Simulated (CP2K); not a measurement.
## NEXAFS of tetrahydrofuran from linear-response TDDFT

Wanted: line positions and strengths at the C K edge of tetrahydrofuran.

Calculated with CP2K 2026.2; linear-response TDDFT with core-valence separation, all-electron GAPW.

Most raw output is cut from this account.

**1. The structure**

Bond lengths: C1–C2 1.507 Å, C2–C3 1.513 Å, C3–O4 1.435 Å, C1–C5 1.513 Å, O4–C5 1.435 Å, C1–H6 1.093 Å, C1–H7 1.097 Å, C2–H8 1.093 Å, C2–H9 1.096 Å, C3–H10 1.094 Å, C3–H11 1.095 Å, C5–H12 1.095 Å, C5–H13 1.094 Å. Angles: C1–C2–C3 101.9°, C1–C2–H8 113.8°, C1–C2–H9 109.8°, C3–C2–H8 113.0°, C3–C2–H9 109.9°, H8–C2–H9 108.3°, C2–C1–C5 101.9°, C2–C1–H6 113.8°, C2–C1–H7 109.8°, C5–C1–H6 113.0°, C5–C1–H7 109.9°, H6–C1–H7 108.3°, C2–C3–O4 106.7°, C2–C3–H10 112.6°.

**2. Relaxing the start structure**

The start structure is a rough guess, built from the bonding pattern.

File run.inp:

```
&GLOBAL
  PROJECT mol
  RUN_TYPE GEO_OPT
  PRINT_LEVEL LOW
  PREFERRED_DIAG_LIBRARY SCALAPACK
&END GLOBAL
&MOTION
  &GEO_OPT
    OPTIMIZER BFGS
    MAX_ITER 60
    MAX_FORCE 6.0E-4
    MAX_DR 6.0E-3
    RMS_DR 3.0E-3
  &END GEO_OPT
&END MOTION
&FORCE_EVAL
  &DFT
    BASIS_SET_FILE_NAME BASIS_MOLOPT_UZH
    POTENTIAL_FILE_NAME POTENTIAL_UZH
    CHARGE 0
    &MGRID
      CUTOFF 320
      REL_CUTOFF 40
    &END MGRID
    &SCF
      EPS_SCF 1.0E-6
      MAX_SCF 60
    &END SCF
    &XC
      &XC_FUNCTIONAL PBE
      &END XC_FUNCTIONAL
    &END XC
  &END DFT
  &SUBSYS
    &CELL
      ABC 11 11 11
      PERIODIC XYZ
    &END CELL
    &TOPOLOGY
      &CENTER_COORDINATES
      &END CENTER_COORDINATES
    &END TOPOLOGY
    &COORD
      C    -0.245400    1.002800   -0.241300
      C     0.910300    0.317200    0.441400
      C     0.739900   -1.114000   -0.019700
      O    -0.667500   -1.325200   -0.200800
      C    -1.327200   -0.051900   -0.157000
      H    -0.533700    1.949100    0.223500
      H     0.006500    1.197300   -1.290600
      H     1.886300    0.736200    0.183400
      H     0.786600    0.377000    1.529200
      H     1.132300   -1.837600    0.700200
      H     1.229300   -1.280300   -0.985300
      H    -1.868800    0.010800    0.792900
      H    -2.048600    0.018600   -0.975800
    &END COORD
    &KIND C
      BASIS_SET TZV2P-MOLOPT-PBE-GTH-q4
      POTENTIAL GTH-PBE-q4
    &END KIND
    &KIND O
      BASIS_SET TZV2P-MOLOPT-PBE-GTH-q6
      POTENTIAL GTH-PBE-q6
    &END KIND
    &KIND H
      BASIS_SET TZV2P-MOLOPT-PBE-GTH-q1
      POTENTIAL GTH-PBE-q1
    &END KIND
  &END SUBSYS
&END FORCE_EVAL
```

The run is started by

```
$ OMP_NUM_THREADS=4 cp2k.psmp -i run.inp -o run.out
```

It took 2.4 min on 4 threads of Intel Xeon Platinum 8223CL at 3.00GHz (Skylake/Cascade Lake), shared host; peak memory 0.76 GiB; 6 min of CPU time.

The optimisation converged. Bond lengths (Å): C1–C2 1.536, C1–C5 1.530, C2–C3 1.529, C3–O4 1.447, O4–C5 1.448, C–H 1.097 to 1.105.

**3. C K edge, PBEh(45%), aug-cc-pVDZ**

One atom of each bonding pattern is excited: C1 (bonded to 2 C and 2 H), counted 2 times and C3 (bonded to C, O and 2 H), counted 2 times.

File run.inp:

```
&GLOBAL
  PROJECT mol
  RUN_TYPE ENERGY
  PRINT_LEVEL LOW
  PREFERRED_DIAG_LIBRARY SCALAPACK
&END GLOBAL
&FORCE_EVAL
  &DFT
    BASIS_SET_FILE_NAME EMSL_BASIS_SETS
    POTENTIAL_FILE_NAME POTENTIAL
    AUTO_BASIS RI_XAS MEDIUM
    CHARGE 0
    &MGRID
      CUTOFF 300
      REL_CUTOFF 50
      NGRIDS 5
    &END MGRID
    &QS
      METHOD GAPW
    &END QS
    &POISSON
      PERIODIC NONE
      PSOLVER WAVELET
    &END POISSON
    &SCF
      SCF_GUESS ATOMIC
      EPS_SCF 1.0E-07
      MAX_SCF 60
    &END SCF
    &XC
      &XC_FUNCTIONAL
        &HYB_GGA_XC_PBEH
          _BETA 0.45
        &END HYB_GGA_XC_PBEH
      &END XC_FUNCTIONAL
      &HF
        FRACTION 0.45
        &MEMORY
          MAX_MEMORY 6000
        &END MEMORY
      &END HF
    &END XC
    &XAS_TDP
      &DONOR_STATES
        DEFINE_EXCITED BY_INDEX
        ATOM_LIST 1 3
        STATE_TYPES 1s 1s
        N_SEARCH 5
        LOCALIZE
      &END DONOR_STATES
      TAMM_DANCOFF T
      N_EXCITED 30
      GRID C 150 200
      &KERNEL
        RI_REGION 3
        &XC_FUNCTIONAL
          &HYB_GGA_XC_PBEH
            _BETA 0.45
          &END HYB_GGA_XC_PBEH
        &END XC_FUNCTIONAL
        &EXACT_EXCHANGE
          FRACTION 0.45
        &END EXACT_EXCHANGE
      &END KERNEL
    &END XAS_TDP
    &LOCALIZE
    &END LOCALIZE
  &END DFT
  &SUBSYS
    &CELL
      ABC 12 12 12
      PERIODIC NONE
    &END CELL
    &TOPOLOGY
      &CENTER_COORDINATES
      &END CENTER_COORDINATES
    &END TOPOLOGY
    &COORD
      C    -0.251038    1.015697   -0.250167
      C     0.927761    0.321049    0.448471
      C     0.752709   -1.124639   -0.018115
      O    -0.671919   -1.330984   -0.164255
      C    -1.345880   -0.049031   -0.152080
      H    -0.539623    1.963926    0.220261
      H    -0.004594    1.217012   -1.302817
      H     1.904782    0.739734    0.175907
      H     0.818502    0.386260    1.540819
      H     1.135662   -1.868090    0.695729
      H     1.245895   -1.292642   -0.992899
      H    -1.915264    0.045971    0.789620
      H    -2.056993   -0.024262   -0.990475
    &END COORD
    &KIND C
      BASIS_SET aug-cc-pVDZ
      POTENTIAL ALL
    &END KIND
    &KIND O
      BASIS_SET aug-cc-pVDZ
      POTENTIAL ALL
    &END KIND
    &KIND H
      BASIS_SET aug-cc-pVDZ
      POTENTIAL ALL
    &END KIND
  &END SUBSYS
&END FORCE_EVAL
```

Wall time 70 s (4 threads); peak memory 2 GiB.

187 basis functions. The leading line of an atom is its first one with 35 % of the strongest within 2.5 eV of its lowest line over the strength cut. The first lines with a strength over 0.0015, states within 0.01 eV together:

```csv
atom,energy (eV),states,"strength, one atom"
"C1 (bonded to 2 C and 2 H), 2 alike",283.82,1,0.0091
,284.29,1,0.0185
,284.87,1,0.0022
,285.63,1,0.0028
,285.76,1,0.0024
,285.83,1,0.0031
,286.05,1,0.0077
"C3 (bonded to C, O and 2 H), 2 alike",284.94,1,0.0161
,285.48,1,0.0308
,285.49,1,0.0188
,286.33,1,0.0025
,286.66,1,0.0064
,286.89,2,0.0030
,287.55,1,0.0122
```

On this uncorrected scale the thresholds (GW2X ionisation energy less its shift, from the run below) lie at C1 285.9 and C3 287.0 eV; lines above them are discretised continuum.

Broadened with Gaussians of full width 0.5 eV, alike atoms added (oscillator strength per eV; rows of zeros left out):

```csv
E (eV),sum,C1,C3
283.25,0.001,0.001,0.000
283.50,0.011,0.011,0.000
283.75,0.035,0.035,0.000
284.00,0.051,0.051,0.000
284.25,0.073,0.072,0.000
284.50,0.053,0.045,0.007
284.75,0.057,0.015,0.041
285.00,0.083,0.011,0.072
285.25,0.130,0.008,0.123
285.50,0.205,0.019,0.186
285.75,0.129,0.042,0.087
286.00,0.073,0.057,0.016
286.25,0.096,0.082,0.015
286.50,0.140,0.113,0.027
286.75,0.118,0.086,0.032
287.00,0.071,0.052,0.019
287.25,0.085,0.057,0.028
287.50,0.147,0.056,0.091
287.75,0.166,0.036,0.130
288.00,0.120,0.036,0.084
288.25,0.090,0.040,0.050
288.50,0.072,0.029,0.043
288.75,0.048,0.017,0.031
289.00,0.051,0.014,0.037
289.25,0.066,0.033,0.033
289.50,0.056,0.038,0.019
289.75,0.027,0.013,0.014
290.00,0.013,0.006,0.008
290.25,0.026,0.018,0.007
```

**4. GW2X correction, C K edge**

Changed: GW2X switched on. The orbitals of the earlier run with this functional and basis are copied in, so most of the SCF is skipped.

run.inp: that of step 3 with these lines changed.

```diff
@@ -25,3 +25,3 @@
     &SCF
-      SCF_GUESS ATOMIC
+      SCF_GUESS RESTART
       EPS_SCF 1.0E-07
@@ -64,2 +64,4 @@
       &END KERNEL
+      &GW2X
+      &END GW2X
     &END XAS_TDP
```

Wall time 30 s (4 threads); peak memory 2 GiB.

The closing ENERGY line (-230.992 Ha) differs from the SCF total energy (-232.236 Ha); it is printed after the GW2X step and isn't used here.

Against PBEh(45%) in aug-cc-pVDZ, the leading lines move by +6.05 eV (C1, to 289.87) and +6.20 eV (C3, to 291.14).

```csv
atom,GW2X shift (eV),core ionisation energy (eV),leading line (eV),term value (eV)
C1,6.04,291.96,289.87,2.09
C3,6.20,293.16,291.14,2.02
```

**5. Another functional, C K edge**

Changed: functional from PBEh(45%) to PBEh(60%).

run.inp: that of step 3 with these lines changed.

```diff
@@ -32,3 +32,3 @@
         &HYB_GGA_XC_PBEH
-          _BETA 0.45
+          _BETA 0.60
         &END HYB_GGA_XC_PBEH
@@ -36,3 +36,3 @@
       &HF
-        FRACTION 0.45
+        FRACTION 0.6
         &MEMORY
@@ -57,3 +57,3 @@
           &HYB_GGA_XC_PBEH
-            _BETA 0.45
+            _BETA 0.60
           &END HYB_GGA_XC_PBEH
@@ -61,3 +61,3 @@
         &EXACT_EXCHANGE
-          FRACTION 0.45
+          FRACTION 0.6
         &END EXACT_EXCHANGE
```

It took 76 s on 4 threads; peak memory 2 GiB; 3.5 min of CPU time.

Against PBEh(45%) in aug-cc-pVDZ, the leading lines move by +4.74 eV (C1, to 288.56) and +4.44 eV (C3, to 289.38); the strength of C1's goes from 0.0091 to 0.0154. The next line of C1 over the strength cut lies 0.35 eV higher, against 0.47.

**6. GW2X on another functional, C K edge**

Changed: functional from PBEh(45%) to PBEh(60%) and GW2X switched on. The orbitals of the earlier run with this functional and basis are copied in, so most of the SCF is skipped.

run.inp: that of step 3 with these lines changed.

```diff
@@ -25,3 +25,3 @@
     &SCF
-      SCF_GUESS ATOMIC
+      SCF_GUESS RESTART
       EPS_SCF 1.0E-07
@@ -32,3 +32,3 @@
         &HYB_GGA_XC_PBEH
-          _BETA 0.45
+          _BETA 0.60
         &END HYB_GGA_XC_PBEH
@@ -36,3 +36,3 @@
       &HF
-        FRACTION 0.45
+        FRACTION 0.6
         &MEMORY
@@ -57,3 +57,3 @@
           &HYB_GGA_XC_PBEH
-            _BETA 0.45
+            _BETA 0.60
           &END HYB_GGA_XC_PBEH
@@ -61,5 +61,7 @@
         &EXACT_EXCHANGE
-          FRACTION 0.45
+          FRACTION 0.6
         &END EXACT_EXCHANGE
       &END KERNEL
+      &GW2X
+      &END GW2X
     &END XAS_TDP
```

Wall time 30 s (4 threads); peak memory 2 GiB.

The closing ENERGY line (-230.997 Ha) differs from the SCF total energy (-232.259 Ha); it is printed after the GW2X step and isn't used here.

Against PBEh(45%) in aug-cc-pVDZ, the leading lines move by +5.38 eV (C1, to 289.20) and +5.26 eV (C3, to 290.20). The next line of C1 over the strength cut lies 0.35 eV higher, against 0.47.

```csv
atom,GW2X shift (eV),core ionisation energy (eV),leading line (eV),term value (eV)
C1,0.64,292.08,289.20,2.88
C3,0.82,293.32,290.20,3.12
```

**7. Another basis, C K edge**

Changed: basis from aug-cc-pVDZ to 6-31G*.

run.inp: that of step 3 with these lines changed.

```diff
@@ -93,3 +93,3 @@
     &KIND C
-      BASIS_SET aug-cc-pVDZ
+      BASIS_SET 6-31G*
       POTENTIAL ALL
@@ -97,3 +97,3 @@
     &KIND O
-      BASIS_SET aug-cc-pVDZ
+      BASIS_SET 6-31G*
       POTENTIAL ALL
@@ -101,3 +101,3 @@
     &KIND H
-      BASIS_SET aug-cc-pVDZ
+      BASIS_SET 6-31G*
       POTENTIAL ALL
```

The job ended after 41 s (4 threads; peak memory 1.2 GiB; 92 s of CPU time).

Against PBEh(45%) in aug-cc-pVDZ, the leading lines move by +1.42 eV (C1, to 285.24) and +0.67 eV (C3, to 285.61); the strength of C1's goes from 0.0091 to 0.0210. The next line of C1 over the strength cut lies 0.09 eV higher, against 0.47.

```csv
atom,energy (eV),states,"strength, one atom"
"C1 (bonded to 2 C and 2 H), 2 alike",285.24,1,0.0210
,285.33,1,0.0360
,286.34,1,0.0398
,287.89,1,0.0079
"C3 (bonded to C, O and 2 H), 2 alike",285.61,1,0.0528
,286.64,1,0.0287
,286.66,1,0.0369
,288.55,1,0.0159
```

**8. The C K edge level by level**

```csv
level,exact exchange (%),C1 (eV),C3 (eV)
PBEh(45%),45,283.82,284.94
PBEh(60%),60,288.56,289.38
PBEh(45%) + GW2X,45,289.87,291.14
PBEh(60%) + GW2X,60,289.20,290.20
```

Leading lines.

**9. Results**

| Item | Value |
| --- | --- |
| C 1s ionisation energy, PBEh(45%) + GW2X | C1 291.96 and C3 293.16 eV |
| C K edge, leading lines, PBEh(45%) + GW2X | C1 289.87 eV and C3 291.14 eV |

In words: With GW2X the ionisation energy of C1 follows the functional less (291.96 and 292.08 eV) than the term value does (2.09 and 2.88 eV). At the C K edge the leading line of C1 moves from 283.8 eV (PBEh(45%)) to 288.6 eV (PBEh(60%)); with GW2X it lies at 289.9 eV (PBEh(45%)) and 289.2 eV (PBEh(60%)). At PBEh(45%) + GW2X the leading lines run from C1 (bonded to 2 C and 2 H) to C3 (bonded to C, O and 2 H) over 1.27 eV. Lines are vertical, at one geometry, with no vibrational structure. GW2X ionisation energies and lines can be off by 1 to 2 eV either way, and a good line position may hide errors that cancel. These values hold no scalar relativity, about 0.1 eV for C 1s. Rydberg lines, and the discretised continuum above threshold, depend on the basis and the box.

[Logs are printed without paths, hosts, clocks, repeated set-up lines and the standing remarks that a program may print on its own settings, such as how far it seeks lower states.]

[Hosts, paths, dates, database ids (printed as entryN), source tags and the programs' standing remarks are cut or masked in the printed files.]
